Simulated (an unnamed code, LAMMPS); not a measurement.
# Gaps and forces of liquid aqueous ZnCl2 at 298 K (333 atoms) up the ladder of functionals, part 3 of 3

Aim: see how levels and forces of liquid aqueous ZnCl2 at 298 K (333 atoms) change from semilocal to hybrid functionals, and at what cost.

unnamed code; Kohn-Sham DFT, PBE, PAW (set soft_2), plane waves.

The cell: 109 O, 218 H, 2 Zn and 4 Cl. The network of contacts between molecules at the start is that of the classical potential that made the cell. The functional has no dispersion term. The density was typed from a rule of thumb and may lie off the real one at this temperature. The Brillouin zone is sampled at Γ only, in a cell whose shortest periodic width is 15 Å.

So far. Step 6 (Functional LDA): Forces differ from the reference by 198 meV/Å r.m.s., 34 % of their size; the pressure by -1.9 GPa and the gap by -0.39 eV. Step 7 (Functional PBE0): Forces differ from the reference by 352 meV/Å r.m.s., 61 % of their size; the pressure by -2.3 GPa and the gap by +2.8 eV. It took 2.9 min and 17 cycles; the reference's time can't be set against it, since the two runs asked for unlike analyses.

**8. Functional PBEsol**

PBEsol restores the gradient expansion of exchange for slowly varying densities and usually gives shorter bonds in solids than PBE.

This step: Kohn-Sham DFT, PBEsol, PAW (set soft_2), plane waves (unnamed code).

Input file input.yaml:

```yaml
crystal:
  lattice:
    - [14.93349, 0.0, 0.0]
    - [0.0, 14.93349, 0.0]
    - [0.0, 0.0, 14.93349]
  atoms:
    [... the 333 atom lines of step 3 ...]
kpoints:
  mp_grid: { grid: [1, 1, 1] }
hamiltonian:
  xc: pbesol
scf:
  occupations: { method: gaussian, width: 0.05 }
output:
  forces: true
  stress: true
  populations: true
  dos:
    method: { smearing: { sigma: 0.08 } }
    de: 0.1
    projected: { site_lists: { Cl: [Cl], H: [H], O: [O], Zn: [Zn] } }
  eigenvalues: true
```

Started as:

```sh
dft run input.yaml --threads 6 --pin off --max-ram 102400MiB --backend cuda --events-out ev --progress --plain --runs-dir out
```

Numbers of over 12 decimals in the logs are rounded to 6 here.

The program printed:

```text
[...]
GPU FFT provider: cuFFT
GPU libraries: cuBLAS 13.8.2, cuFFT 12.4.0, cuSOLVER 12.3.4
Crystal: 333 atoms, lattice volume = 3330.305 Å³
Basis set: ecut = 420 eV, 65117 PW (Γ), exchange–correlation on 200×200×200 points (8 copies of the dense FFT grid, shifted against one another)
Bands: 795, of which v1, the nominal top of the filled ones, is band 462 counted from 1 (461 counted from 0)
Symmetry: 1 space group operations
[...]
k-points: 1
[...]
GPU buffer pool allocated for 1000000 grid points (all kernels)
[...]
SCF iter   1: F=—  HF=-75404.399135 eV  |F-HF|=—  |Δ(HF+E_count)|=         —  Δρ=6.15e-3  dr2=1.11e0  ethr=1.77e-3  ⟨swp⟩=5.0  Hψ=3195  notcnv=0  defer=292
[...]
SCF iter   9: F=—  HF=-75403.988368 eV  |F-HF|=—  |Δ(HF+E_count)|=   3.35e-6  Δρ=2.93e-6  dr2=3.05e-7  ethr=2.53e-10  ⟨swp⟩=2.0  Hψ=903  notcnv=0  defer=326
SCF iter  10: F=-75403.988368 eV  HF=-75403.988368 eV  |F-HF|=2.92e-8  |Δ(HF+E_count)|=   2.83e-7  Δρ=1.84e-6  dr2=9.08e-8  ethr=1.08e-11  ⟨swp⟩=15.0  Hψ=5706  notcnv=0
SCF 1 converged in 10 iterations: F = -75403.988368 eV  dr2 = 9.08e-8
[...]
SCF converged after 10 iterations
Free energy (F): -75403.988368 eV
[...]
Internal energy: -75403.988368 eV  (E = F + TS)
E sigma→0 (E₀):  -75403.988368 eV
Fermi energy:    0.268249 eV
[...]
Σ components = -75403.988368   (vs F -75403.988368, Δ=0.00e0)
--- Forces (eV/Å), atoms counted from 1 ---
  atom   1  O     -0.52822014    -0.27642670     0.09871680
  atom   2  H      0.78267768     0.44017356     0.17258838
  atom   3  H     -0.13080071    -0.47254838    -0.02776281
  atom   4  O     -0.49638709     0.01118309    -0.87891511
[...]
atom 333  Cl    -0.11419570    -1.11146691     0.25474331
  max |Σ_I F_I| component: 9.14e-5 eV/Å
--- Stress (GPa, compression-positive) ---
       -1.847642       0.002036       0.056368
        0.002036      -2.022368      -0.209088
        0.056368      -0.209088      -1.775816
  P = ⅓ Tr σ = -1.8819 GPa (-18.819 kbar)
--- Band table (eV) ---
[...]
--- Löwdin populations: 333 sites ---
  site symbol       q [e]
     0      O      6.6616
     1      H      0.5929
     2      H      0.6164
[...]
332     Cl      7.4195
  spilling = 0.010475 (of n_electrons = 924.000000)
```

Elapsed: 6 s, on 1 × NVIDIA H100 80GB HBM3 with 6 threads of AMD EPYC 7R13 (Zen 3), shared host; peak memory 1.6 GiB; 12 s of CPU time.

That memory is the host's; the program planned up to 8.6 GiB on the GPU.

Forces differ from the reference by 114 meV/Å r.m.s., 20 % of their size; the pressure by -0.72 GPa and the gap by -0.099 eV.

**9. Cost against change**

Each row is set against the plane-wave reference (Kohn-Sham DFT, PBE, PAW (set soft_2), plane waves; r.m.s. force component 0.578 eV/Å). Times are for 1 × NVIDIA H100 80GB HBM3 with 6 threads of AMD EPYC 7R13 (Zen 3), shared host. The reference's time includes grids, which some other runs skip.

```tsv
run	Δ force, r.m.s. (meV/Å)	share of r.m.s. force (%)	Δ pressure (GPa)	Δ gap (eV)	cycles	time	host memory (GiB)	planned on the GPU (GiB)
reference	-	-	-	-	9	12 s	1.6	8.6
functional HSE06	351	60.7	-2.29	2.03	16	2.6 min	13	12
functional r2SCAN (500 eV)	261	45.2	-2.33	0.520	10	8.7 s	2.3	11
functional LDA	198	34.3	-1.92	-0.395	10	5.8 s	1.6	8.6
functional PBE0	352	60.9	-2.32	2.80	17	2.9 min	13	12
functional PBEsol	114	19.8	-0.720	-0.0992	10	6 s	1.6	8.6
```

**10. The reference in detail**

With the settings judged, the reference run is read for its physics.

Neighbours are counted within 1.21 Å (H-O), 2.48 Å (O-Zn).

Length of the force by element and coordination:

```tsv
element	coordination	atoms	mean length of the force (eV/Å)	spread	least	most
Cl	all	4	0.608	0.340	0.403	1.20
H	all	218	0.916	0.299	0.122	1.79
O	all	109	0.842	0.639	0.180	3.64
O	2	97	0.657	0.300	0.180	2.11
O	3	12	2.34	0.686	1.37	3.64
Zn	all	2	1.90	0.353	1.55	2.26
```

Löwdin charges by element and coordination (they lack the spilled electrons, 0.029 e an atom on average):

```tsv
element	coordination	atoms	mean charge (e)	spread	least	most
Cl	all	4	-0.486	0.0433	-0.548	-0.429
H	all	218	0.387	0.0132	0.345	0.418
O	all	109	-0.696	0.0307	-0.763	-0.628
O	2	97	-0.690	0.0269	-0.743	-0.628
O	3	12	-0.744	0.0099	-0.763	-0.728
Zn	all	2	1.56	0.003	1.55	1.56
```

Density of states as counts of states in windows of 1 eV (from the Fermi level), total and the larger projections:

```tsv
from (eV)	to (eV)	total	O p	H s	O s
-10	-9	103.2	70.8	30.1	0.2
-9	-8	95.8	66.7	27.0	0.2
-8	-7	15.5	10.0	1.8	0.7
-7	-6	60.3	46.2	5.8	5.7
-6	-5	86.7	66.4	5.9	7.3
-5	-4	88.5	69.2	2.7	4.2
-4	-3	151.1	133.2	1.1	1.1
-3	-2	75.0	69.4	0.4	0.5
-2	-1	3.1	2.0	0.0	0.1
-1	1	0.0	0.0	0.0	0.0
1	2	2.0	0.1	1.3	0.4
2	3	10.8	0.8	6.6	2.0
3	4	25.1	2.2	14.5	4.0
4	5	33.3	3.0	17.4	4.2
```

The curve was stored every 0.10 eV, coarse against its broadening of 0.08 eV, so these counts are rough.

Between -23 and -10 eV lie 245 more states.

The levels nearest the highest filled one (over half full), pooled over k-points and spins:

```tsv
level less the highest filled one (eV)	occupation
-0.389	2
-0.379	2
-0.301	2
-0.255	2
-0.179	2
0	2
3.55	0
4.39	0
4.49	0
4.54	0
4.62	0
4.74	0
```

Valence density in the ab plane at fractional z = 0.216, with atoms of O and H and Zn within 0.2 Å of it. It is the smooth field of the valence electrons, not physical close to the nuclei.

Ten steps, logarithmic in the rise over the least value, from '0' (0 e/Å³) to '9' (22 e/Å³), each cell a mean:
```
0111111122211111000000111110000000011110000
1111113445421111100000000000000000011111000
0001112344421111111100000000000000011111100
0000011112111124432110000000000000112443211
1010111111101124542111000000000000124676311
0111233211101112222111110000000001113554211
0112455321100011111233211111111100111222111
0011233211100000011223221233321110001111100
0111111110000000011112111356642110000000000
1111111100000001111111111134432110000000000
1121111000000001111111111111122211110000001
1221110000000001111111110101134543111011111
2111000001010000011111110001124664211112344
4211000111111100000000000001113442111113676
3211011124532110000000000001122211101112454
1111111246753110000111110111245321111111112
1111111234543111111111111113467631111111111
0111111111111112111111111113455434432111100
0101010101010113220111010102020328963120101
1111010101010111111111010101011236753343211
1111110000011111110111122211122322223676432
1111100000011211110112456421122211113565321
0011000000111111111113456421111111111222111
0011100011111111110111122211100001111111100
```
Columns run along a (14.9 Å), rows up along b (14.9 Å). Atoms in or near the plane, at fractional coordinates: O at (0.88, 0.12), H at (0.95, 0.13), O at (0.69, 0.29), H at (0.63, 0.27), H at (0.69, 0.36), O at (0.88, 0.79), H at (0.15, 0.92), H at (0.35, 0.84), O at (0.23, 0.34), O at (0.95, 0.42), H at (0.69, 0.52), Zn at (0.79, 0.21).

Electrostatic potential energy in the ab plane at fractional z = 0.216, with atoms of O and H and Zn within 0.2 Å of it. With pseudopotentials it is smooth inside the atoms' cores, unlike the true potential.

Ten even steps from '0' (-33 eV) to '9' (5 eV), each cell a mean:
```
9999998899999999999999999999999999999999999
9999981253699999999999999999999999999999999
9999986664699987899999999999999999999889999
9999999999999841479999999999999999998447999
9999999999999985348999999999999999995000899
9999857999999999889878999999999999997214999
9999512799999999998427899999999999999768999
9999866899999999999877899756689999999999999
9999988999999999999999998610059999999999999
9999999999999999999999999975589999999999999
9889999999999999998789999999865899999999999
8779999999999999998889999999831348999999999
8999999999999999999999999999983005999999656
6999999999999999999999999999997568999997000
4799999985479999999999999999964799999999633
7899999830007899999999999999830599999999998
9999999875455799999999999986300079999999999
9999999999998999999999999971332464357999999
9999999999999999999999999998888710004899999
9999999999999999999999999999998741015767889
9999999999998899999999998998788888786000216
9999999999997789999987411598789999998313778
9999999999999999999985311599999999999889999
9999999999999999999999989999999999999999999
```
Columns run along a (14.9 Å; values clipped at the 3rd and 97th percentile), rows up along b (14.9 Å). Atoms in or near the plane, at fractional coordinates: O at (0.88, 0.12), H at (0.95, 0.13), O at (0.69, 0.29), H at (0.63, 0.27), H at (0.69, 0.36), O at (0.88, 0.79), H at (0.15, 0.92), H at (0.35, 0.84), O at (0.23, 0.34), O at (0.95, 0.42), H at (0.69, 0.52), Zn at (0.79, 0.21).

Mean Löwdin charges: Cl -0.49, H +0.39, O -0.70, Zn +1.56 e (they miss 1.1 % of the electrons, so they add up to more than the cell's charge). The largest share in the top eV of filled states is O p (90 % of the projected weight), and in the lowest eV of empty states H s (69 % of the projected weight).

**11. Structure statistics**

Bonds and neighbours are counted at the geometry of the runs.

Density 1.11 g/cm³, 10.00 Å³ an atom.

Pair distribution functions g(r), in bins of 0.2 Å:

```tsv
r (Å)	total	H-H	H-O	H-Cl	H-Zn	O-O	O-Cl
0.90	2.81	0.00	6.55	0.00	0.00	0.00	0.00
1.10	2.41	0.00	5.65	0.00	0.00	0.00	0.00
1.30	0.00	0.00	0.00	0.00	0.00	0.00	0.00
1.50	0.03	0.00	0.07	0.00	0.00	0.00	0.00
1.70	1.47	2.40	1.03	0.00	0.00	0.00	0.00
1.90	0.68	0.31	1.14	0.82	0.00	0.00	0.00
2.10	0.60	0.77	0.41	4.12	0.00	0.00	0.00
2.30	0.59	1.11	0.16	2.60	0.00	0.00	0.00
2.50	0.72	1.28	0.24	0.51	4.24	0.24	0.00
2.70	0.91	0.94	0.41	0.44	5.03	2.62	0.00
2.90	0.90	0.72	0.80	0.18	1.14	2.15	1.05
3.10	1.08	0.80	1.39	0.32	0.00	0.92	4.10
3.30	1.13	0.86	1.50	0.43	0.00	0.89	1.97
3.50	1.29	1.05	1.65	2.12	0.00	0.86	1.26
3.70	1.06	1.19	0.96	1.55	0.21	0.95	0.45
3.90	1.15	1.23	1.09	1.41	0.00	1.13	0.58
4.10	1.04	1.11	0.99	0.81	0.92	0.94	0.89
4.30	0.98	1.01	0.94	0.65	0.81	1.08	0.48
4.50	1.05	1.09	0.98	0.83	1.37	1.15	1.79
4.70	0.95	0.92	0.97	0.89	1.93	0.99	0.83
4.90	0.96	0.98	0.91	1.07	1.40	1.03	1.25
5.10	0.97	0.99	0.96	1.18	1.65	0.90	0.81
5.30	0.92	0.92	0.94	0.97	0.86	0.89	1.19
5.50	0.97	1.01	0.96	1.00	0.79	0.89	1.01
5.70	1.01	0.96	1.08	0.80	0.93	0.92	1.03
5.90	1.00	0.98	1.03	1.09	0.69	1.01	1.14
6.10	0.95	0.94	0.95	1.10	0.58	0.95	0.82
6.30	1.00	1.00	1.01	0.88	0.84	1.01	1.07
```

Bonds by pair of elements; cutoffs follow the first minimum of g(r), held within bounds set by covalent radii, and pairs that aren't listed don't count as bonded:

```tsv
pair A-B	cutoff (Å)	bonds	mean length (Å)	spread (Å)	shortest (Å)	B about A	A about B
H-O	1.21	218	1	0	1	1	2
O-Zn	2.48	12	1.97	0.069	1.87	0.11	6
```

How many atoms have how many bonded neighbours:

```tsv
element	mean	0	1	2	3	6
Cl	0	4	0	0	0	0
H	1	0	218	0	0	0
O	2.11	0	0	97	12	0
Zn	6	0	0	0	0	2
```

Hydrogen bonds between water molecules (O–O under 3.5 Å, H–O···O angle under 30°):

```tsv
hydrogen bonds to other water	molecules
0	0
1	8
2	13
3	40
4	44
5	4
```

First shells of the ions:

```tsv
ion	count	shell	mean number
Zn	2	water O within 2.8 A	6
Cl	4	H within 2.9 A	7
```

By these cutoffs all H atoms have 1, 89 % of O atoms have 2 and all Zn atoms have 6 bonded neighbours. The 109 water molecules hold 3.21 hydrogen bonds each to other water on average, with a mean O–O distance of 2.86 Å. Ion shells in this frame: Zn 6.0 (water O within 2.8 Å), Cl 7.0 (H within 2.9 Å).

A closer look about O118, which bears the longest force: 15 atoms, nearest first, numbered in the order of the input, with positions taken from that point.

```tsv
atom	x	y	z	distance (Å)	bonds	Löwdin charge (e)	Fx	Fy	Fz (eV/Å)
O118	0.00	0.00	0.00	0.00	3	-0.74	-2.20	-2.14	1.96
H120	-0.90	-0.23	-0.36	1.00	1	0.39	0.49	-0.42	0.16
H119	0.36	-0.77	0.53	1.00	1	0.36	-0.55	0.65	-0.73
Zn329	1.09	1.20	-0.94	1.87	6	1.56	1.75	1.36	-0.40
H36	2.40	-0.83	-0.27	2.55	1	0.35	0.45	0.70	-0.67
H65	-1.21	2.13	-0.72	2.55	1	0.40	0.86	0.70	-0.21
O259	0.54	0.25	-2.54	2.60	3	-0.74	-1.22	-1.23	-2.25
O64	-0.29	2.48	-0.87	2.64	3	-0.74	-3.04	1.22	0.22
O34	2.54	-0.06	-0.88	2.69	3	-0.75	1.91	-1.33	0.11
O187	1.79	1.88	0.88	2.74	3	-0.73	0.60	1.10	1.51
O79	-2.43	-0.82	-1.20	2.83	2	-0.69	-0.58	-0.38	0.07
H261	-0.39	0.10	-2.89	2.91	1	0.40	1.28	0.43	0.07
H189	2.21	1.21	1.49	2.93	1	0.39	-0.19	0.47	0.11
Cl333	1.82	-2.23	0.83	3.00	0	-0.43	-0.09	-1.18	0.17
H23	0.13	-2.21	2.13	3.07	1	0.36	-0.74	-0.02	0.43
```

The column of bonds counts only the pairs H-O within 1.21 Å, O-Zn within 2.48 Å; other neighbours, such as metal atoms beside each other in a compound, aren't counted, and periodic images can show an atom twice.

**12. Results**

| Quantity | Value |
| --- | --- |
| free energy per atom | -229.1756 eV/atom |
| pressure | -1.162 GPa |
| r.m.s. force component | 0.578 eV/Å |
| gap (highest filled to lowest empty level) | 3.552 eV |
| wall time of the 6 DFT runs | 6.1 min |

In order of size, the gap is 3.16 eV (LDA), 3.45 eV (PBEsol), 3.55 eV (PBE), 4.07 eV (r2SCAN), 5.58 eV (HSE06) and 6.35 eV (PBE0). Among the changes of functional, dispersion, potentials or spin set against this reference, functional PBE0 moves the forces most, by 352 meV/Å r.m.s. (61 %). The gap changes by +2.03 eV with HSE06.

Filled and empty levels are parted by 3.55 eV (at Γ alone); a semilocal functional tends to put such gaps too low. In a disordered cell it changes from sample to sample and from frame to frame. With the cutoffs above, all H atoms have 1, 89 % of O atoms have 2 and all Zn atoms have 6 bonded neighbours. The 109 water molecules hold 3.21 hydrogen bonds each to other water on average, with a mean O–O distance of 2.86 Å.

Caveats: The force components of 0.58 eV/Å r.m.s. come partly from thermal motion and partly from the difference between the classical potential and DFT, above all in bond lengths inside molecules. The pressure of a single frame lacks the kinetic term.

[Logs are printed without paths, hosts, clocks, repeated set-up lines and the standing remarks that a program may print on its own settings, such as how far it seeks lower states.]

[Hosts, paths, dates, database ids (printed as entryN), source tags and the programs' standing remarks are cut or masked in the printed files.]
